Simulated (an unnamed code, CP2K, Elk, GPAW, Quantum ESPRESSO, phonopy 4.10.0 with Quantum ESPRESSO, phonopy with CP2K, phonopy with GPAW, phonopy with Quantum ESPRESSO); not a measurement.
# SiCl3 (Pm-3m): modes at Γ in several programs

Wanted: relaxed cell and Γ modes of SiCl3 (Pm-3m), from more than one program.

Calculated with Quantum ESPRESSO 7.5; DFT LDA, scalar-relativistic, plane waves, JTH PAW pseudopotentials (first level).

The structure was built from a prototype and need not be the compound's stable phase.

## (1) Set-up

The structure is cubic, space group Pm-3m (No. 221). The conventional cell has a = 4.784 Å, b = 4.784 Å, c = 4.784 Å, α = 90.00°, β = 90.00°, γ = 90.00°. Nearest to Si lie 6 Cl at 2.39 Å. Nearest to Cl lie 2 Si at 2.39 Å. Farther neighbours and most contacts between anions are not listed.

## (2) A probe with smearing

A cheap run with smearing and empty bands tells whether the crystal has a gap, which sets the smearing width and the k meshes later on.

This step: DFT LDA, scalar-relativistic, plane waves, PAW; PAW set soft_1 (unnamed code).

File input.yaml:

```yaml
crystal:
  lattice:
    - [4.78398, 0.0, 0.0]
    - [0.0, 4.78398, 0.0]
    - [0.0, 0.0, 4.78398]
  atoms:
    - { symbol: Si, position: [0.0, 0.0, 0.0] }
    - { symbol: Cl, position: [0.5, 0.0, 0.0] }
    - { symbol: Cl, position: [0.0, 0.0, 0.5] }
    - { symbol: Cl, position: [0.0, 0.5, 0.0] }
kpoints:
  mp_grid: { grid: [4, 4, 4] }
hamiltonian:
  xc: lda
  pseudopotentials: { kind: paw, paw: { folder: soft_1 }, xc_functional: pbe }
scf:
  occupations: { method: gaussian, width: 0.1 }
output:
  forces: true
  stress: true
  eigenvalues: true
```

Launch:

```console
$ dft run input.yaml --threads 2 --pin off --max-ram 5120MiB --backend cpu --events-out ev --progress --plain --runs-dir out
```

Numbers of over 12 decimals in the logs are rounded to 6 here.

What it wrote:

```text
Engine: dft, x86_64-unknown-linux-gnu
Pseudopotentials: kind: paw
Pseudopotential: Si, paw, valence charge 4, recommended cutoff 420 eV (normal), soft_1/Si.paw
Pseudopotential: Cl, paw, valence charge 7, recommended cutoff 420 eV (normal), soft_1/Cl.paw
Functional definition: SPW92
  exchange = slater_x
  correlation = pw_c
Crystal: 4 atoms, lattice volume = 109.488 Å³
Basis set: ecut = 420 eV, 2103 PW (Γ)
Bands: 17, of which v1, the nominal top of the filled ones, is band 13 counted from 1 (12 counted from 0)
Symmetry: 48 space group operations
Space group: Pm-3m (ITA 221), of the structure as read, at distance tolerance 4.8e-5 Å
k-points: 10 of 64
Non-local potential: Si, projectors of the file, l = 0: 2, l = 1: 2, l = 2: 1
Non-local potential: Cl, projectors of the file, l = 0: 2, l = 1: 2, l = 2: 1
PAW form: soft (Blöchl's): semilocal exchange-correlation on the pseudo side does not see the compensation charge
[...]
E_smearing   = -0.006626  (= −TS)
  E_closure    = 0.000000  (closes the sum)
  Σ components = -3743.401044   (vs F -3743.401044, Δ=0.00e0)
--- Forces (eV/Å), atoms counted from 1 ---
  atom   1  Si    -0.00000000     0.00000000     0.00000000
  atom   2  Cl    -0.00000000    -0.00000000     0.00000000
  atom   3  Cl     0.00000000     0.00000000     0.00000000
  atom   4  Cl     0.00000000    -0.00000000     0.00000000
  max |Σ_I F_I| component: 4.40e-30 eV/Å
--- Stress (GPa, compression-positive) ---
       -4.237159       0.000000       0.000000
        0.000000      -4.237159       0.000000
        0.000000      -0.000000      -4.237159
  P = ⅓ Tr σ = -4.2372 GPa (-42.372 kbar)
--- Band table (eV; the first three rows and the last of 10) ---
  k-point 0: bands = [... 9 lower, -0.3205, -0.2530, -0.2530, -0.2530, 6.7179, 7.6975, 7.6975, 7.6975]
  k-point 1: bands = [... 9 lower, -0.4237, -0.2739, -0.2739, 0.0729, 7.0656, 7.4453, 7.8095, 8.3543]
  k-point 2: bands = [... 9 lower, -0.5225, -0.2669, -0.2669, 1.3719, 4.6907, 7.9339, 8.7983, 8.9501]
  k-point 9: bands = [... 9 lower, 0.5678, 0.5678, 0.5678, 3.4121, 3.4121, 3.4121, 5.3210, 7.5937]
[key lines of the parts left out:]
SCF converged after 7 iterations
Free energy (F): -3743.401044 eV
Fermi energy:    1.784778 eV
```

It took 0.26 s on 2 threads of AMD EPYC 9B45 (Zen 5), shared host; peak memory 0.34 GiB.

Numbers from this step:

```yaml
pressure: -4.237 GPa
volume_per_atom: 27.37 Å³
gap_on_the_k_mesh: 0 eV
```

No gap opens on this mesh, so smearing is kept; the start stands at -4.2 GPa.

## (3) Relaxing the cell, Quantum ESPRESSO LDA

A level has its own equilibrium cell, which is sought here; levels that aren't relaxed below take the first one's cell. Plane waves with JTH PAW potentials: the basis doesn't move with the atoms and converges with the cutoff.

This step: DFT LDA, scalar-relativistic, plane waves, JTH PAW pseudopotentials (Quantum ESPRESSO 7.5).

File relax.py:

```python
import os
import numpy as np
from ase.io import read, write
from ase.calculators.espresso import Espresso, EspressoProfile
from ase.constraints import FixSymmetry
from ase.optimize import BFGS
from ase.filters import FrechetCellFilter

def calculator(label):
    return Espresso(profile=EspressoProfile(command='mpirun -n 2 pw.x -nk 2', pseudo_dir=os.path.abspath('pseudo')), directory=label,
                    pseudopotentials={'Si': 'Si.upf', 'Cl': 'Cl.upf'}, kpts=(10, 10, 10),
                    input_data=dict(ecutwfc=54.0, ecutrho=270.0, occupations='smearing', smearing='fd', degauss=0.00735, conv_thr=1e-10,
                                    mixing_beta=0.7, electron_maxstep=200, tprnfor=True, tstress=True))

atoms = read('POSCAR')
atoms.set_constraint(FixSymmetry(atoms, symprec=1e-3))
atoms.calc = calculator('relax')
opt = BFGS(FrechetCellFilter(atoms), trajectory='relax.traj')
if not opt.run(fmax=0.002, steps=80):
    raise RuntimeError('relaxation not converged')
print('cell', atoms.cell.cellpar().round(4), 'volume per atom', round(atoms.get_volume() / len(atoms), 4))
```

File POSCAR:

```
Si Cl
 1.0000000000000000
     4.7839799999999997    0.0000000000000000    0.0000000000000000
     0.0000000000000000    4.7839799999999997    0.0000000000000000
     0.0000000000000000    0.0000000000000000    4.7839799999999997
 Si  Cl 
   1   3
Direct
  0.0000000000000000  0.0000000000000000  0.0000000000000000
  0.5000000000000000  0.0000000000000000  0.0000000000000000
  0.0000000000000000  0.0000000000000000  0.5000000000000000
  0.0000000000000000  0.5000000000000000  0.0000000000000000
```

Launch:

```console
$ python relax.py
```

What it wrote:

```text
[clock times left out]
Step          Energy          fmax
BFGS:    0    -3738.300968        0.706332
BFGS:    1    -3738.321618        0.659428
BFGS:    2    -3738.447039        0.098759
BFGS:    3    -3738.449505        0.010550
BFGS:    4    -3738.449531        0.000136
cell [ 4.6249  4.6249  4.6249 90.     90.     90.    ] volume per atom 24.7316
```

Step by step:

| step | energy less that of the first step (eV) | volume (Å³) |
| --- | --- | --- |
| 1 | 0.0000 | 109.49 |
| 2 | -0.0206 | 108.66 |
| 3 | -0.1461 | 97.70 |
| 4 | -0.1485 | 99.06 |
| 5 | -0.1486 | 98.93 |

| conventional cell, symmetrised | before | after | change |
| --- | --- | --- | --- |
| a (Å) | 4.784 | 4.625 | -3.3 % |
| b (Å) | 4.784 | 4.625 | -3.3 % |
| c (Å) | 4.784 | 4.625 | -3.3 % |
| volume (Å³/atom) | 27.37 | 24.73 | -9.6 % |

Final coordinates:

```cif
data_structure
_symmetry_space_group_name_H-M 'P 1'
_symmetry_Int_Tables_number 1
_cell_length_a 4.6249
_cell_length_b 4.6249
_cell_length_c 4.6249
_cell_angle_alpha 90.000
_cell_angle_beta 90.000
_cell_angle_gamma 90.000
_cell_volume 98.93
loop_
_atom_site_label
_atom_site_type_symbol
_atom_site_fract_x
_atom_site_fract_y
_atom_site_fract_z
_atom_site_occupancy
Si1 Si 0.00000 0.00000 0.00000 1
Cl2 Cl 0.50000 0.00000 0.00000 1
Cl3 Cl 0.00000 0.00000 0.50000 1
Cl4 Cl 0.00000 0.50000 0.00000 1
```

Numbers from this step:

| Property | Result |
| --- | --- |
| volume per atom | 24.73 Å³ |

The cutoff is raised for this step, since the stress converges more slowly than the forces and a low one would shrink the cell.

## (4) Forces on displaced atoms, Quantum ESPRESSO LDA (own cell)

At the zone centre all cells move alike, so single atoms of the unit cell are moved, by 0.03 Å along the few directions that symmetry leaves unlike.

File forces.py:

```python
import os
import numpy as np
from ase.io import read, write
from ase.calculators.espresso import Espresso, EspressoProfile
from glob import glob

def calculator(label):
    return Espresso(profile=EspressoProfile(command='mpirun -n 2 pw.x -nk 2', pseudo_dir=os.path.abspath('pseudo')), directory=label,
                    pseudopotentials={'Si': 'Si.upf', 'Cl': 'Cl.upf'}, kpts=(10, 10, 10),
                    input_data=dict(ecutwfc=40.0, ecutrho=200.0, occupations='smearing', smearing='fd', degauss=0.00735, conv_thr=1e-10,
                                    mixing_beta=0.7, electron_maxstep=200, tprnfor=True, tstress=False))

forces = []
for name in sorted(glob('POSCAR-*')):
    atoms = read(name, format='vasp')
    atoms.calc = calculator(name.replace('POSCAR', 'disp'))
    forces.append(atoms.get_forces())
    print(name, 'energy', round(atoms.get_potential_energy(), 6), 'eV  largest force', round(float(abs(forces[-1]).max()), 5), 'eV/A', flush=True)
np.save('forces.npy', np.array(forces))
```

File POSCAR:

```
Si Cl
 1.0000000000000000
     4.6249172999999981    0.0000000000000000    0.0000000000000000
     0.0000000000000000    4.6249172999999981    0.0000000000000000
     0.0000000000000000    0.0000000000000000    4.6249172999999981
 Si  Cl 
   1   3
Direct
  0.0000000000000000  0.0000000000000000  0.0000000000000000
  0.4999999999999999  0.0000000000000000  0.0000000000000000
  0.0000000000000000  0.0000000000000000  0.4999999999999999
  0.0000000000000000  0.4999999999999999  0.0000000000000000
```

File displace.py:

```python
import phonopy
from phonopy.interface.calculator import read_crystal_structure, write_supercells_with_displacements

cell, info = read_crystal_structure('POSCAR', interface_mode='vasp')
ph = phonopy.Phonopy(cell, supercell_matrix=[1, 1, 1], primitive_matrix='P')
ph.generate_displacements(distance=0.03)
write_supercells_with_displacements('vasp', ph.supercell, ph.supercells_with_displacements)
ph.save('phonopy_disp.yaml')
print(len(ph.supercells_with_displacements), 'displaced supercells of', len(ph.supercell), 'atoms')
```

Launch:

```console
$ python displace.py
$ python forces.py
```

What it wrote:

```text
POSCAR-001 energy -3738.442158 eV  largest force 0.11774 eV/A
POSCAR-002 energy -3738.439424 eV  largest force 0.06368 eV/A
```

The largest force components lie between 0.064 and 0.12 eV/Å. The forces are taken at 40 Ry, well under the cutoff of the relaxation, so they carry a larger basis error.

## (5) From forces to phonons, Quantum ESPRESSO LDA (own cell)

Forces over shifts give the constants, symmetry fills in the rest, and the drift of the forces is removed so that the acoustic modes vanish at Γ.

File phonons.py:

```python
import numpy as np
import phonopy

ph = phonopy.load('phonopy_disp.yaml', produce_fc=False, is_nac=False)
f = np.load('forces.npy')
ph.forces = f - f.mean(axis=1, keepdims=True)
ph.produce_force_constants()
ph.symmetrize_force_constants()
ph.run_qpoints([[0, 0, 0]])
print('THz', np.round(ph.qpoints.frequencies[0], 3))
ph.set_irreps([0, 0, 0], degeneracy_tolerance=0.05)
ph.show_irreps()
```

Launch:

```console
$ python phonons.py
```

What it wrote:

```text
THz [-6.61  -6.61  -6.61  -0.    -0.    -0.     2.739  2.739  2.739  6.334
  6.334  6.334]

-------------------------------
  Irreducible representations
-------------------------------
q-point: [0. 0. 0.]
Point group: m-3m
Point group at q-point: m-3m

Original rotation matrices:

     1         2         3         4         5         6
 --------  --------  --------  --------  --------  --------
  1  0  0  -1  0  0   0 -1  0   0  1  0  -1  0  0   1  0  0
  0  1  0   0 -1  0   1  0  0  -1  0  0   0 -1  0   0  1  0
  0  0  1   0  0 -1   0  0  1   0  0 -1   0  0  1   0  0 -1

     7         8         9        10        11        12
 --------  --------  --------  --------  --------  --------
  0  1  0   0 -1  0   1  0  0  -1  0  0   0 -1  0   0  1  0
 -1  0  0   1  0  0   0 -1  0   0  1  0  -1  0  0   1  0  0
  0  0  1   0  0 -1   0  0 -1   0  0  1   0  0 -1   0  0  1

    13        14        15        16        17        18
 --------  --------  --------  --------  --------  --------
 -1  0  0   1  0  0   0  1  0   0 -1  0   0  0  1   0  0 -1
  0  1  0   0 -1  0   1  0  0  -1  0  0   1  0  0  -1  0  0
  0  0 -1   0  0  1   0  0 -1   0  0  1   0  1  0   0 -1  0

    19        20        21        22        23        24
 --------  --------  --------  --------  --------  --------
  0  0  1   0  0 -1   0  0  1   0  0 -1   0  0  1   0  0 -1
  0 -1  0   0  1  0  -1  0  0   1  0  0   0  1  0   0 -1  0
  1  0  0  -1  0  0   0 -1  0   0  1  0  -1  0  0   1  0  0

    25        26        27        28        29        30
 --------  --------  --------  --------  --------  --------
  0  0 -1   0  0  1   0  0 -1   0  0  1   0  0 -1   0  0  1
  1  0  0  -1  0  0   0 -1  0   0  1  0  -1  0  0   1  0  0
  0 -1  0   0  1  0  -1  0  0   1  0  0   0  1  0   0 -1  0

    31        32        33        34        35        36
 --------  --------  --------  --------  --------  --------
  0  0 -1   0  0  1   0  1  0   0 -1  0   1  0  0  -1  0  0
[...]
37        38        39        40        41        42
 --------  --------  --------  --------  --------  --------
[...]
43        44        45        46        47        48
 --------  --------  --------  --------  --------  --------
[...]
Transformation matrix:

 1.000  0.000  0.000
 0.000  1.000  0.000
 0.000  0.000  1.000

Rotation matrices after transformation matrix:

     E         i        C4        S4       C4^2       sgh
 --------  --------  --------  --------  --------  --------
[...]
C4        S4       C4^2       sgh       C2        sgd
 --------  --------  --------  --------  --------  --------
[...]
C4^2       sgh       C2        sgd       C3        S6
 --------  --------  --------  --------  --------  --------
[...]
C2        sgd       C3        S6        C4        S4
 --------  --------  --------  --------  --------  --------
[...]
C3        S6        C2        sgd       C3        S6
 --------  --------  --------  --------  --------  --------
[...]
C4        S4        C3        S6        C4        S4
 --------  --------  --------  --------  --------  --------
[...]
0  1  0   0 -1  0   0  0  1   0  0 -1   0  0  1   0  0 -1
  1  0  0  -1  0  0   1  0  0  -1  0  0   0 -1  0   0  1  0

    C3        S6        C2        sgd       C3        S6
 --------  --------  --------  --------  --------  --------
  0 -1  0   0  1  0  -1  0  0   1  0  0   0 -1  0   0  1  0
  0  0  1   0  0 -1   0  0  1   0  0 -1   0  0 -1   0  0  1
 -1  0  0   1  0  0   0  1  0   0 -1  0   1  0  0  -1  0  0

    C2        sgd       C3        S6        C4        S4
 --------  --------  --------  --------  --------  --------
 -1  0  0   1  0  0   0  1  0   0 -1  0   1  0  0  -1  0  0
  0  0 -1   0  0  1   0  0 -1   0  0  1   0  0 -1   0  0  1
  0 -1  0   0  1  0  -1  0  0   1  0  0   0  1  0   0 -1  0

Character table:

  1 (  -6.610): T1u
    ( 3,   0.0) ( 3, 180.0) ( 1,   0.0) ( 1, 180.0) ( 1, 180.0) ( 1,   0.0)
    ( 1,   0.0) ( 1, 180.0) ( 1, 180.0) ( 1,   0.0) ( 1, 180.0) ( 1,   0.0)
    ( 1, 180.0) ( 1,   0.0) ( 1, 180.0) ( 1,   0.0) ( 0,   0.0) ( 0,   0.0)
    ( 1, 180.0) ( 1,   0.0) ( 0,   0.0) ( 0,   0.0) ( 1,   0.0) ( 1, 180.0)
    ( 0,   0.0) ( 0,   0.0) ( 1, 180.0) ( 1,   0.0) ( 0,   0.0) ( 0,   0.0)
    ( 1,   0.0) ( 1, 180.0) ( 0,   0.0) ( 0,   0.0) ( 1,   0.0) ( 1, 180.0)
    ( 0,   0.0) ( 0,   0.0) ( 1, 180.0) ( 1,   0.0) ( 0,   0.0) ( 0,   0.0)
    ( 1, 180.0) ( 1,   0.0) ( 0,   0.0) ( 0,   0.0) ( 1,   0.0) ( 1, 180.0)

  4 (  -0.000): T1u
    ( 3,   0.0) ( 3, 180.0) ( 1,   0.0) ( 1, 180.0) ( 1, 180.0) ( 1,   0.0)
    ( 1,   0.0) ( 1, 180.0) ( 1, 180.0) ( 1,   0.0) ( 1, 180.0) ( 1,   0.0)
    ( 1, 180.0) ( 1,   0.0) ( 1, 180.0) ( 1,   0.0) ( 0,   0.0) ( 0,   0.0)
    ( 1, 180.0) ( 1,   0.0) ( 0,   0.0) ( 0,   0.0) ( 1,   0.0) ( 1, 180.0)
    ( 0,   0.0) ( 0,   0.0) ( 1, 180.0) ( 1,   0.0) ( 0,   0.0) ( 0,   0.0)
    ( 1,   0.0) ( 1, 180.0) ( 0,   0.0) ( 0,   0.0) ( 1,   0.0) ( 1, 180.0)
    ( 0,   0.0) ( 0,   0.0) ( 1, 180.0) ( 1,   0.0) ( 0,   0.0) ( 0,   0.0)
    ( 1, 180.0) ( 1,   0.0) ( 0,   0.0) ( 0,   0.0) ( 1,   0.0) ( 1, 180.0)

  7 (   2.739): T2u
[...]
10 (   6.334): T1u
    ( 3,   0.0) ( 3, 180.0) ( 1,   0.0) ( 1, 180.0) ( 1, 180.0) ( 1,   0.0)
    ( 1,   0.0) ( 1, 180.0) ( 1, 180.0) ( 1,   0.0) ( 1, 180.0) ( 1,   0.0)
    ( 1, 180.0) ( 1,   0.0) ( 1, 180.0) ( 1,   0.0) ( 0,   0.0) ( 0,   0.0)
    ( 1, 180.0) ( 1,   0.0) ( 0,   0.0) ( 0,   0.0) ( 1,   0.0) ( 1, 180.0)
    ( 0,   0.0) ( 0,   0.0) ( 1, 180.0) ( 1,   0.0) ( 0,   0.0) ( 0,   0.0)
    ( 1,   0.0) ( 1, 180.0) ( 0,   0.0) ( 0,   0.0) ( 1,   0.0) ( 1, 180.0)
    ( 0,   0.0) ( 0,   0.0) ( 1, 180.0) ( 1,   0.0) ( 0,   0.0) ( 0,   0.0)
    ( 1, 180.0) ( 1,   0.0) ( 0,   0.0) ( 0,   0.0) ( 1,   0.0) ( 1, 180.0)
```

Numbers from this step:

```
highest optical zone-centre mode (no LO-TO term) : 211.3 cm⁻¹
lowest optical zone-centre mode                  : -220.5 cm⁻¹
```

No LO-TO term; unit eigenvectors of the mass-weighted matrix. The modes at Γ (shares of kinetic energy by element, %) (negative means imaginary):

| mode | frequency (cm⁻¹) | symmetry | Si % | Cl % |
| --- | --- | --- | --- | --- |
| 1 | -220.5 | T1u | 79 | 21 |
| 2 | -220.5 | T1u | 79 | 21 |
| 3 | -220.5 | T1u | 79 | 21 |
| 4 | 0.0 | T1u | 21 | 79 |
| 5 | 0.0 | T1u | 21 | 79 |
| 6 | 0.0 | T1u | 21 | 79 |
| 7 | 91.4 | T2u | 0 | 100 |
| 8 | 91.4 | T2u | 0 | 100 |
| 9 | 91.4 | T2u | 0 | 100 |
| 10 | 211.3 | T1u | 0 | 100 |
| 11 | 211.3 | T1u | 0 | 100 |
| 12 | 211.3 | T1u | 0 | 100 |

Displacements in mode 3 (-220.5 cm⁻¹), the largest set to 1:
```
Si1  1.00  0.00  0.00
Cl2 -0.32  0.00  0.00
Cl3 -0.23  0.00  0.00
Cl4 -0.23  0.00  0.00
```

Displacements in mode 8 (91.4 cm⁻¹), the largest set to 1:
```
Si1  0.00  0.00  0.00
Cl2  0.00 -0.27 -1.00
Cl3 -0.05  0.27  0.00
Cl4  0.05  0.00  1.00
```

The lowest optical mode at Γ is imaginary, 220i cm⁻¹.

## (6) Forces on displaced atoms, CP2K LDA DZVP-MOLOPT-SR-GTH

Gaussian orbitals (DZVP-MOLOPT-SR-GTH) carry the states and a plane-wave grid the density; both limit the forces.

This step: DFT LDA, Gaussian and plane waves, DZVP-MOLOPT-SR-GTH basis, GTH pseudopotentials (CP2K 2026.2).

File forces.py:

```python
import os
import numpy as np
from ase.io import read, write
from ase.units import Rydberg
from ase.calculators.cp2k import CP2K
from glob import glob

INP = '''&FORCE_EVAL
 &DFT
  &XC
   &XC_FUNCTIONAL PADE
   &END
  &END
  &MGRID
   REL_CUTOFF 60
  &END
  &QS
   EPS_DEFAULT 1E-12
  &END
  &KPOINTS
   SCHEME MONKHORST-PACK 10 10 10
   GAMMA_CENTERED T
  &END
  &SCF
   EPS_SCF 2E-8
   SCF_GUESS ATOMIC
   ADDED_MOS 8
   &DIAGONALIZATION
   &END
   &MIXING
    METHOD BROYDEN_MIXING
    ALPHA 0.2
    NBUFFER 10
   &END
   &SMEAR
    METHOD FERMI_DIRAC
    ELECTRONIC_TEMPERATURE 1160
   &END
  &END
 &END
&END'''

def calculator(label):
    return CP2K(command='mpirun -n 2 cp2k.psmp -s', label=label, xc=None, basis_set='DZVP-MOLOPT-SR-GTH', basis_set_file='BASIS_MOLOPT',
                potential_file='GTH_POTENTIALS', pseudo_potential='GTH-PADE', cutoff=800 * Rydberg, max_scf=200,
                stress_tensor=False, print_level='MEDIUM', inp=INP)

forces = []
for name in sorted(glob('POSCAR-*')):
    atoms = read(name, format='vasp')
    atoms.calc = calculator(name.replace('POSCAR', 'disp'))
    forces.append(atoms.get_forces())
    print(name, 'energy', round(atoms.get_potential_energy(), 6), 'eV  largest force', round(float(abs(forces[-1]).max()), 5), 'eV/A', flush=True)
    atoms.calc.close()
np.save('forces.npy', np.array(forces))
```

POSCAR is that of step 4.

displace.py is that of step 4.

Launch:

```console
$ python displace.py
$ python forces.py
```

What it wrote:

```text
POSCAR-001 energy -1332.780583 eV  largest force 0.14559 eV/A
POSCAR-002 energy -1332.777539 eV  largest force 0.05611 eV/A
```

Worked out from the results:

```yaml
net_force_left_over_by_displaced_cell: 0, 0 eV/Å
```

The largest force components lie between 0.056 and 0.15 eV/Å.

[end of part 1 of 2]

[Host names and launcher messages were left out of these logs when they were recorded.]

[Logs are printed without paths, hosts, clocks, repeated set-up lines and the standing remarks that a program may print on its own settings, such as how far it seeks lower states.]

[Hosts, paths, dates, database ids (printed as entryN), source tags and the programs' standing remarks are cut or masked in the printed files.]
